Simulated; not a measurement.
## Te2W monolayer (1T) under biaxial strain in the plane of the sheet

Aim: how do the optical modes of Te2W monolayer (1T) shift and split under this strain?

Main program and level: unnamed code; DFT LDA, scalar-relativistic, plane waves, PAW; PAW set soft_1.

Most raw output is cut from this account.

## 1. Starting point

The cell holds 3 atoms: 1 W and 2 Te. Cell: a = 3.530 Å, b = 3.530 Å, c = 30.424 Å, α = 90.0°, β = 90.0°, γ = 120.0°. Vacuum lies along c. The height across the vacuum is the one that the program set for its solve, not the one typed.

## 2. A rough relaxation first

The start is far from rest, so a relaxation with loose tolerances brings it close first. The program lengthens the typed cell of 20.0 Å along the normal to 30.4 Å, as its cut-off of the electrostatics needs, and moves no atom.

input.yaml reads:

```yaml
crystal:
  lattice:
    - [3.53, 0.0, 0.0]
    - [-1.765, 3.05707, 0.0]
    - [0.0, 0.0, 20.0]
  atoms:
    - { symbol: W, position: [0.0, 0.0, 0.5] }
    - { symbol: Te, position: [0.333333, 0.666667, 0.5828] }
    - { symbol: Te, position: [0.666667, 0.333333, 0.4172] }
  periodic: [true, true, false]
kpoints:
  mp_grid: { grid: [6, 6, 1] }
hamiltonian:
  xc: lda
  pseudopotentials: { kind: paw, paw: { folder: soft_1 }, xc_functional: pbe }
scf:
  occupations: { method: gaussian, width: 0.1 }
output:
  forces: true
  stress: true
  eigenvalues: true
relax:
  adjacent_minimum: "off"
  f_tol: 0.05
  max_steps: 80
  cell: { stress_2d_tol: 0.02 }
```

Launch:

```bash
$ dft run input.yaml --threads 4 --pin off --max-ram 16384MiB --backend cpu --events-out ev --progress --plain --runs-dir out
```

It took 7.3 s on 4 threads of Arm Neoverse V2, shared host; peak memory 0.56 GiB; 26 s of CPU time.

The steps of the relaxation:

| step | energy less that of the first step (eV) | largest force component (eV/Å) | volume (Å³) |
| --- | --- | --- | --- |
| 1 | 0.0000 | 2.0110 | 328.32 |
| 2 | -0.2289 | 0.6631 | 329.89 |
| 3 | -0.3343 | 0.1841 | 311.19 |
| 4 | -0.3393 | 0.0223 | 306.95 |
| 5 | -0.3393 | 0.0006 | 307.57 |
| 6* | -0.3378 | 0.0009 | 307.57 |

Relaxation steps marked * repeat the geometry before them on a plane-wave basis chosen anew for their cell, so energy and pressure can jump there.

The run keeps the 12 symmetry operations that it works with, so distortions that break them were not tested.

| cell as run | before | after | change |
| --- | --- | --- | --- |
| a (Å) | 3.530 | 3.417 | -3.2 % |
| b (Å) | 3.530 | 3.417 | -3.2 % |

The atoms that moved most (Å, along periodic axes as changes of fractional coordinates times the final cell, across vacuum about the mean position):

| atom | dx | dy | dz | length |
| --- | --- | --- | --- | --- |
| Te3 | 0.000 | 0.000 | -0.200 | 0.200 |
| Te2 | 0.000 | 0.000 | 0.200 | 0.200 |

The relaxed structure:

```cif
data_structure
_symmetry_space_group_name_H-M 'P 1'
_symmetry_Int_Tables_number 1
_cell_length_a 3.4166
_cell_length_b 3.4166
_cell_length_c 30.4240
_cell_angle_alpha 90.000
_cell_angle_beta 90.000
_cell_angle_gamma 120.000
_cell_volume 307.57
loop_
_atom_site_label
_atom_site_type_symbol
_atom_site_fract_x
_atom_site_fract_y
_atom_site_fract_z
_atom_site_occupancy
W1 W 0.00000 0.00000 0.32869 1
Te2 Te 0.33333 0.66667 0.38970 1
Te3 Te 0.66667 0.33333 0.26768 1
```

This step gave:

| Property | Result |
| --- | --- |
| gap on the k-mesh | 0 eV |
| area per atom | 3.37 Å² |

The relaxation ends with a largest force component of 9.0e-4 eV/Å.

## 3. Bringing the structure to rest

The cell and atoms are relaxed, since residual forces and stress would shift the frequencies.

input.yaml reads:

```yaml
crystal:
  lattice:
    - [3.4166109534, 0.0, 0.0]
    - [-1.7083054767, 2.9588718805, 0.0]
    - [0.0, 0.0, 30.424]
  atoms:
    - { symbol: W, position: [0.0, 0.0, 0.328687878] }
    - { symbol: Te, position: [0.3333333333, 0.6666666667, 0.3896989849] }
    - { symbol: Te, position: [0.6666666667, 0.3333333333, 0.2676767711] }
  periodic: [true, true, false]
kpoints:
  mp_grid: { grid: [15, 15, 1] }
hamiltonian:
  xc: lda
  pseudopotentials: { kind: paw, paw: { folder: soft_1 }, xc_functional: pbe }
scf:
  occupations: { method: gaussian, width: 0.1 }
output:
  forces: true
  stress: true
  eigenvalues: true
  write_density: true
  write_potential: true
  elf: true
  volumetric_format: npy
relax:
  adjacent_minimum: "off"
  f_tol: 0.005
  max_steps: 80
  cell: { stress_2d_tol: 0.02 }
```

Run time: 13 s. Hardware: 4 threads; peak memory 0.68 GiB; 50 s of CPU time.

Little changed from the start: no atom moved by 0.005 Å and no cell edge by 0.1 %.

This step gave:

| Item | Value |
| --- | --- |
| area per atom | 3.365 Å² |

Valence density in the ac plane at fractional y = 0.333, with atoms of Te within 0.2 Å of it. It is the smooth field of the valence electrons, not physical close to the nuclei.

Values in e/Å³, 24 rows by 14 columns, each cell a mean:
```
 0  0  0  0  0  0  0  0  0  0  0  0  0  0
 0  0  0  0  0  0  0  0  0  0  0  0  0  0
 0  0  0  0  0  0  0  0  0  0  0  0  0  0
 0  0  0  0  0  0  0  0  0  0  0  0  0  0
 0  0  0  0  0  0  0  0  0  0  0  0  0  0
 0  0  0  0  0  0  0  0  0  0  0  0  0  0
 0  0  0  0  0  0  0  0  0  0  0  0  0  0
 0  0  0  0  0  0  0  0  0  0  0  0  0  0
 0  0  0  0  0  0  0  0  0  0  0  0  0  0
 0  0  0  0  0  0  0  0  0  0  0  0  0  0
 0  0  0  0  0  0  0  0  0  0  0  0  0  0
 0  0  0  0  0  0  0  0  0  0  0  0  0  0
 0  0  0  0  0  0  0  0  0  0  0  0  0  0
 0  0  0  0  0  0  0  0  0  0  0  0  0  0
 0  0  1  1  0  0  0  0  0  0  0  0  0  0
 0  0  1  0  0  0  0  0  0  0  0  0  0  0
 0  0  0  0  0  0  0  0  1  1  1  0  0  0
 0  0  0  0  0  0  1  4  8 11 10  5  2  1
 0  0  0  0  0  0  0  0  0  1  1  0  0  0
 0  0  0  0  0  0  0  0  0  0  0  0  0  0
 0  0  0  0  0  0  0  0  0  0  0  0  0  0
 0  0  0  0  0  0  0  0  0  0  0  0  0  0
 0  0  0  0  0  0  0  0  0  0  0  0  0  0
 0  0  0  0  0  0  0  0  0  0  0  0  0  0
```
Columns run along a (3.4 Å), rows up along c (30.4 Å). Atoms in or near the plane, at fractional coordinates: Te at (0.67, 0.27).

Electrostatic potential energy in the ac plane at fractional y = 0.333, with atoms of Te within 0.2 Å of it. With pseudopotentials it is smooth inside the atoms' cores, unlike the true potential.

Values in eV, 24 rows by 14 columns, each cell a mean:
```
  0   0   0   0   0   0   0   0   0   0   0   0   0   0
  0   0   0   0   0   0   0   0   0   0   0   0   0   0
  0   0   0   0   0   0   0   0   0   0   0   0   0   0
  0   0   0   0   0   0   0   0   0   0   0   0   0   0
  0   0   0   0   0   0   0   0   0   0   0   0   0   0
  0   0   0   0   0   0   0   0   0   0   0   0   0   0
  0   0   0   0   0   0   0   0   0   0   0   0   0   0
  0   0   0   0   0   0   0   0   0   0   0   0   0   0
  0   0   0   0   0   0   0   0   0   0   0   0   0   0
  0   0   0   0   0   0   0   0   0   0   0   0   0   0
  0   0   0   0   0   0   0   0   0   0   0   0   0   0
  0   0   0   0   0   0   0   0   0   0   0   0   0   0
  0   0   0   0   0   0   0   0   0   0   0   0   0   0
 -2  -2  -3  -3  -2  -2  -1  -1  -1  -1  -1  -1  -1  -2
-11 -14 -16 -16 -12  -8  -5  -3  -2  -2  -2  -3  -4  -7
 -9 -12 -13 -13 -10  -7  -5  -3  -2  -1  -2  -2  -4  -6
 -9 -11 -12 -11 -10  -8  -8  -9 -10 -10 -10 -10  -9  -8
 -9  -5  -3  -4  -7 -14 -19 -18 -11  -6  -8 -15 -19 -18
 -2  -1  -1  -1  -2  -3  -5  -8  -9  -9  -9  -8  -6  -4
  0   0   0   0   0   0   0   0   0   0   0   0   0   0
  0   0   0   0   0   0   0   0   0   0   0   0   0   0
  0   0   0   0   0   0   0   0   0   0   0   0   0   0
  0   0   0   0   0   0   0   0   0   0   0   0   0   0
  0   0   0   0   0   0   0   0   0   0   0   0   0   0
```
Columns run along a (3.4 Å; values clipped at the 3rd and 97th percentile), rows up along c (30.4 Å). Atoms in or near the plane, at fractional coordinates: Te at (0.67, 0.27).

ELF in the ac plane at fractional y = 0.333, with atoms of Te within 0.2 Å of it. It is the smooth field of the valence electrons, not physical close to the nuclei.

Ten even steps from '_' (0.00) to '@' (0.73), each cell a mean:
```
____________________________
____________________________
____________________________
____________________________
____________________________
____________________________
____________________________
____________________________
____________________________
____________________________
____________________________
____________________________
____________________________
**######**++--..______..::==
############**--..__..::==**
==============--::..::::--==
==------====++++++++++++++++
##++--==**##**--......::++**
++::....==##@@@@@@@@@@@@@@%%
__________..::--======--::..
____________________________
____________________________
____________________________
____________________________
```
Columns run along a (3.4 Å), rows up along c (30.4 Å). Atoms in or near the plane, at fractional coordinates: Te at (0.67, 0.27).

## 4. Tight relaxation

Phonons need small forces and stress, so the relaxation is finished with tight tolerances on 15×15×1 k points.

input.yaml, the sections that differ from step 3:

```yaml
crystal:
  lattice:
    - [3.4141695507, 0.0, 0.0]
    - [-1.7070847753, 2.9567575637, 0.0]
    - [0.0, 0.0, 30.424]
  atoms:
    - { symbol: W, position: [0.0, 0.0, 0.328687878] }
    - { symbol: Te, position: [0.3333333333, 0.6666666667, 0.3897318627] }
    - { symbol: Te, position: [0.6666666667, 0.3333333333, 0.2676438933] }
  periodic: [true, true, false]
scf:
  occupations: { method: methfessel_paxton, width: 0.2 }
relax:
  adjacent_minimum: "off"
  f_tol: 0.001
  max_steps: 60
  cell: { stress_2d_tol: 0.002 }
# kpoints, hamiltonian, output: as in step 3
```

Elapsed: 17 s, on 4 threads; peak memory 0.68 GiB.

Little changed from the start: no atom moved by 0.005 Å and no cell edge by 0.1 %.

ELF in the ac plane at fractional y = 0.000, with atoms of W within 0.2 Å of it. It is the smooth field of the valence electrons, not physical close to the nuclei.

Ten even steps from '0' (0.00) to '9' (0.61), each cell a mean:
```
00000000000000
00000000000000
00000000000000
00000000000000
00000000000000
00000000000000
00000000000000
00000000000000
00000000000000
00000000000000
00000000000000
00000000000000
00000011100000
00125799974210
23578888898643
67765677765677
67865577655787
23578888888743
00136899985210
00000011100000
00000000000000
00000000000000
00000000000000
00000000000000
```
Columns run along a (3.4 Å), rows up along c (30.4 Å). Atoms in or near the plane, at fractional coordinates: W at (0.00, 0.33).

Electrostatic potential energy in the ac plane at fractional y = 0.000, with atoms of W within 0.2 Å of it. With pseudopotentials it is smooth inside the atoms' cores, unlike the true potential.

Values in eV, 24 rows by 14 columns, each cell a mean:
```
  0   0   0   0   0   0   0   0   0   0   0   0   0   0
  0   0   0   0   0   0   0   0   0   0   0   0   0   0
  0   0   0   0   0   0   0   0   0   0   0   0   0   0
  0   0   0   0   0   0   0   0   0   0   0   0   0   0
  0   0   0   0   0   0   0   0   0   0   0   0   0   0
  0   0   0   0   0   0   0   0   0   0   0   0   0   0
  0   0   0   0   0   0   0   0   0   0   0   0   0   0
  0   0   0   0   0   0   0   0   0   0   0   0   0   0
  0   0   0   0   0   0   0   0   0   0   0   0   0   0
  0   0   0   0   0   0   0   0   0   0   0   0   0   0
  0   0   0   0   0   0   0   0   0   0   0   0   0   0
  0   0   0   0   0   0   0   0   0   0   0   0   0   0
  0   0   0   0   0   0   0   0   0   0   0   0   0   0
 -1  -1  -1  -1  -2  -2  -3  -3  -2  -2  -2  -1  -1  -1
 -3  -3  -4  -5  -8 -12 -16 -17 -15 -11  -7  -5  -3  -3
-20 -19 -18 -16 -11  -7  -6  -5  -6  -8 -13 -17 -18 -19
-20 -20 -19 -17 -12  -7  -5  -5  -6  -8 -14 -18 -19 -20
 -3  -3  -4  -5  -8 -12 -16 -18 -15 -11  -7  -5  -4  -3
 -1  -1  -1  -1  -2  -3  -3  -3  -3  -3  -2  -1  -1  -1
  0   0   0   0   0   0   0   0   0   0   0   0   0   0
  0   0   0   0   0   0   0   0   0   0   0   0   0   0
  0   0   0   0   0   0   0   0   0   0   0   0   0   0
  0   0   0   0   0   0   0   0   0   0   0   0   0   0
  0   0   0   0   0   0   0   0   0   0   0   0   0   0
```
Columns run along a (3.4 Å; values clipped at the 3rd and 97th percentile), rows up along c (30.4 Å). Atoms in or near the plane, at fractional coordinates: W at (0.00, 0.33).

Valence density in the ac plane at fractional y = 0.000, with atoms of W within 0.2 Å of it. It is the smooth field of the valence electrons, not physical close to the nuclei.

Values in e/Å³, 24 rows by 14 columns, each cell a mean:
```
0.0 0.0 0.0 0.0 0.0 0.0 0.0 0.0 0.0 0.0 0.0 0.0 0.0 0.0
0.0 0.0 0.0 0.0 0.0 0.0 0.0 0.0 0.0 0.0 0.0 0.0 0.0 0.0
0.0 0.0 0.0 0.0 0.0 0.0 0.0 0.0 0.0 0.0 0.0 0.0 0.0 0.0
0.0 0.0 0.0 0.0 0.0 0.0 0.0 0.0 0.0 0.0 0.0 0.0 0.0 0.0
0.0 0.0 0.0 0.0 0.0 0.0 0.0 0.0 0.0 0.0 0.0 0.0 0.0 0.0
0.0 0.0 0.0 0.0 0.0 0.0 0.0 0.0 0.0 0.0 0.0 0.0 0.0 0.0
0.0 0.0 0.0 0.0 0.0 0.0 0.0 0.0 0.0 0.0 0.0 0.0 0.0 0.0
0.0 0.0 0.0 0.0 0.0 0.0 0.0 0.0 0.0 0.0 0.0 0.0 0.0 0.0
0.0 0.0 0.0 0.0 0.0 0.0 0.0 0.0 0.0 0.0 0.0 0.0 0.0 0.0
0.0 0.0 0.0 0.0 0.0 0.0 0.0 0.0 0.0 0.0 0.0 0.0 0.0 0.0
0.0 0.0 0.0 0.0 0.0 0.0 0.0 0.0 0.0 0.0 0.0 0.0 0.0 0.0
0.0 0.0 0.0 0.0 0.0 0.0 0.0 0.0 0.0 0.0 0.0 0.0 0.0 0.0
0.0 0.0 0.0 0.0 0.0 0.0 0.0 0.0 0.0 0.0 0.0 0.0 0.0 0.0
0.0 0.0 0.0 0.0 0.1 0.1 0.1 0.1 0.1 0.1 0.1 0.0 0.0 0.0
0.1 0.1 0.2 0.2 0.3 0.4 0.5 0.5 0.5 0.4 0.3 0.2 0.2 0.1
3.0 2.7 1.9 0.9 0.4 0.3 0.3 0.3 0.3 0.3 0.5 1.1 2.1 2.8
3.3 3.1 2.2 1.0 0.5 0.3 0.3 0.3 0.3 0.3 0.5 1.3 2.4 3.2
0.2 0.2 0.2 0.2 0.3 0.4 0.5 0.5 0.5 0.4 0.3 0.2 0.2 0.2
0.0 0.0 0.0 0.1 0.1 0.1 0.1 0.1 0.1 0.1 0.1 0.1 0.0 0.0
0.0 0.0 0.0 0.0 0.0 0.0 0.0 0.0 0.0 0.0 0.0 0.0 0.0 0.0
0.0 0.0 0.0 0.0 0.0 0.0 0.0 0.0 0.0 0.0 0.0 0.0 0.0 0.0
0.0 0.0 0.0 0.0 0.0 0.0 0.0 0.0 0.0 0.0 0.0 0.0 0.0 0.0
0.0 0.0 0.0 0.0 0.0 0.0 0.0 0.0 0.0 0.0 0.0 0.0 0.0 0.0
0.0 0.0 0.0 0.0 0.0 0.0 0.0 0.0 0.0 0.0 0.0 0.0 0.0 0.0
```
Columns run along a (3.4 Å), rows up along c (30.4 Å). Atoms in or near the plane, at fractional coordinates: W at (0.00, 0.33).

The largest force component left is 0.27 meV/Å, within the tolerances set.

## 5. Modes at rest

Phonons follow from the second derivative of the energy, found here by linear response.

The modes at rest are the reference of the series.

input.yaml, the sections that differ from step 4:

```yaml
crystal:
  lattice:
    - [3.4143858563, 0.0, 0.0]
    - [-1.7071929281, 2.9569448899, 0.0]
    - [0.0, 0.0, 30.424]
  atoms:
    - { symbol: W, position: [0.0, 0.0, 0.328687878] }
    - { symbol: Te, position: [0.3333333333, 0.6666666667, 0.3897287255] }
    - { symbol: Te, position: [0.6666666667, 0.3333333333, 0.2676470305] }
  periodic: [true, true, false]
output:
  eigenvalues: true
phonons:
  method: dfpt
# kpoints, hamiltonian, scf: as in step 4
# relax: removed
```

The job ended after 92 s (4 threads; peak memory 1.8 GiB; 5.9 min of CPU time).

Numbers from this step:

```
sum-rule residual before enforcement                    : 7.19e-5 eV/Å²
point group                                             : -3m
highest optical mode at the zone centre (no LO-TO term) : 218.0 cm⁻¹
lowest optical zone-centre mode                         : 118.8 cm⁻¹
```

Patterns of degenerate modes are one choice out of their space. Modes at Γ, with each element's share of the kinetic energy:

| mode | frequency (cm⁻¹) | symmetry | W % | Te % |
| --- | --- | --- | --- | --- |
| 1 | 0.0 | acoustic | 42 | 58 |
| 2 | 0.0 | acoustic | 42 | 58 |
| 3 | 0.0 | acoustic | 42 | 58 |
| 4 | 118.8 | Eg | 0 | 100 |
| 5 | 118.8 | Eg | 0 | 100 |
| 6 | 155.0 | Eu | 58 | 42 |
| 7 | 155.0 | Eu | 58 | 42 |
| 8 | 170.8 | A1g | 0 | 100 |
| 9 | 218.0 | A2u | 58 | 42 |

Displacements in mode 4 (118.8 cm⁻¹), the largest set to 1:
```
W1   0.00  0.00  0.00
Te2  0.87  1.00  0.00
Te3 -0.87 -1.00  0.00
```

Displacements in mode 7 (155.0 cm⁻¹), the largest set to 1:
```
W1   0.08  1.00  0.00
Te2 -0.06 -0.72  0.00
Te3 -0.06 -0.72  0.00
```

Before it was imposed, the acoustic sum rule was missed by 7.2e-5 eV/Å². Small misses are needed for a sound result but don't prove that mesh and cutoff are converged. The lowest optical mode is real, 119 cm⁻¹.

## 6. Relaxation of a member: biaxial strain of +5 % in the plane of the sheet

The cell takes a biaxial strain of +5 % in the plane of the sheet. The cell is held, and the atoms relax in it.

input.yaml, the sections that differ from step 5:

```yaml
crystal:
  lattice:
    - [3.5851051492, 0.0, 0.0]
    - [-1.7925525746, 3.1047921344, 0.0]
    - [0.0, 0.0, 30.424]
  atoms:
    - { symbol: W, position: [0.0, 0.0, 0.328687878] }
    - { symbol: Te, position: [0.3333333333, 0.6666666667, 0.3873940862] }
    - { symbol: Te, position: [0.6666666667, 0.3333333333, 0.2699816698] }
  periodic: [true, true, false]
output:
  forces: true
  stress: true
  eigenvalues: true
relax:
  adjacent_minimum: "off"
  f_tol: 0.001
  max_steps: 60
# kpoints, hamiltonian, scf: as in step 5
# phonons: removed
```

Wall time 16 s (4 threads); peak memory 0.69 GiB.

Step by step:

| step | energy less that of the first step (eV) | largest force component (eV/Å) |
| --- | --- | --- |
| 1 | 0.0000 | 0.2312 |
| 2 | 0.0194 | 0.5463 |
| 3 | -0.0046 | 0.0115 |
| 4 | -0.0046 | 0.0001 |
| 5 | -0.0046 | 0.0002 |

Relaxation step 2 was tried and not accepted.

Forces are held to the 12 operations that the run works with; a distortion that breaks them can't arise in this run.

The atoms that moved most (Å):

| atom | dx | dy | dz | length |
| --- | --- | --- | --- | --- |
| Te2 | 0.000 | 0.000 | -0.020 | 0.020 |
| Te3 | 0.000 | 0.000 | 0.020 | 0.020 |

The relaxed structure:

```cif
data_structure
_symmetry_space_group_name_H-M 'P 1'
_symmetry_Int_Tables_number 1
_cell_length_a 3.5851
_cell_length_b 3.5851
_cell_length_c 30.4240
_cell_angle_alpha 90.000
_cell_angle_beta 90.000
_cell_angle_gamma 120.000
_cell_volume 338.65
loop_
_atom_site_label
_atom_site_type_symbol
_atom_site_fract_x
_atom_site_fract_y
_atom_site_fract_z
_atom_site_occupancy
W1 W 0.00000 0.00000 0.32869 1
Te2 Te 0.33333 0.66667 0.38675 1
Te3 Te 0.66667 0.33333 0.27063 1
```

Numbers from this step:

- area per atom: 3.71 Å²

The largest force component left is 0.15 meV/Å.

## 7. Zone-centre modes of the member: biaxial strain of +5 % in the plane of the sheet

The zone-centre modes follow for biaxial strain of +5 % in the plane of the sheet.

input.yaml, the sections that differ from step 6:

```yaml
crystal:
  lattice:
    - [3.5851051492, 0.0, 0.0]
    - [-1.7925525746, 3.1047921344, 0.0]
    - [0.0, 0.0, 30.424]
  atoms:
    - { symbol: W, position: [0.0, 0.0, 0.328687878] }
    - { symbol: Te, position: [0.3333333333, 0.6666666667, 0.3867477134] }
    - { symbol: Te, position: [0.6666666667, 0.3333333333, 0.2706280426] }
  periodic: [true, true, false]
output:
  eigenvalues: true
phonons:
  method: dfpt
# kpoints, hamiltonian, scf: as in step 6
# relax: removed
```

Wall time 94 s (4 threads); peak memory 2 GiB; 6 min of CPU time.

This step gave:

| Item | Value |
| --- | --- |
| sum-rule residual before enforcement | 4.07e-5 eV/Å² |
| highest optical mode at the zone centre (no LO-TO term) | 218.1 cm⁻¹ |
| lowest optical zone-centre mode | 119.8 cm⁻¹ |

Patterns of degenerate modes are one choice out of their space. Modes at Γ, with each element's share of the kinetic energy:

| mode | frequency (cm⁻¹) | symmetry | W % | Te % |
| --- | --- | --- | --- | --- |
| 1 | 0.0 | acoustic | 42 | 58 |
| 2 | 0.0 | acoustic | 42 | 58 |
| 3 | 0.0 | acoustic | 42 | 58 |
| 4 | 119.8 | Eg | 0 | 100 |
| 5 | 119.8 | Eg | 0 | 100 |
| 6 | 140.2 | Eu | 58 | 42 |
| 7 | 140.2 | Eu | 58 | 42 |
| 8 | 159.2 | A1g | 0 | 100 |
| 9 | 218.1 | A2u | 58 | 42 |

The lowest optical mode is real, 120 cm⁻¹, and the highest lies at 218.1 cm⁻¹.

(Part 1 of 2 ends here.)

[Logs are printed without paths, hosts, clocks, repeated set-up lines and the standing remarks that a program may print on its own settings, such as how far it seeks lower states.]

[Hosts, paths, dates, database ids (printed as entryN), source tags and the programs' standing remarks are cut or masked in the printed files.]
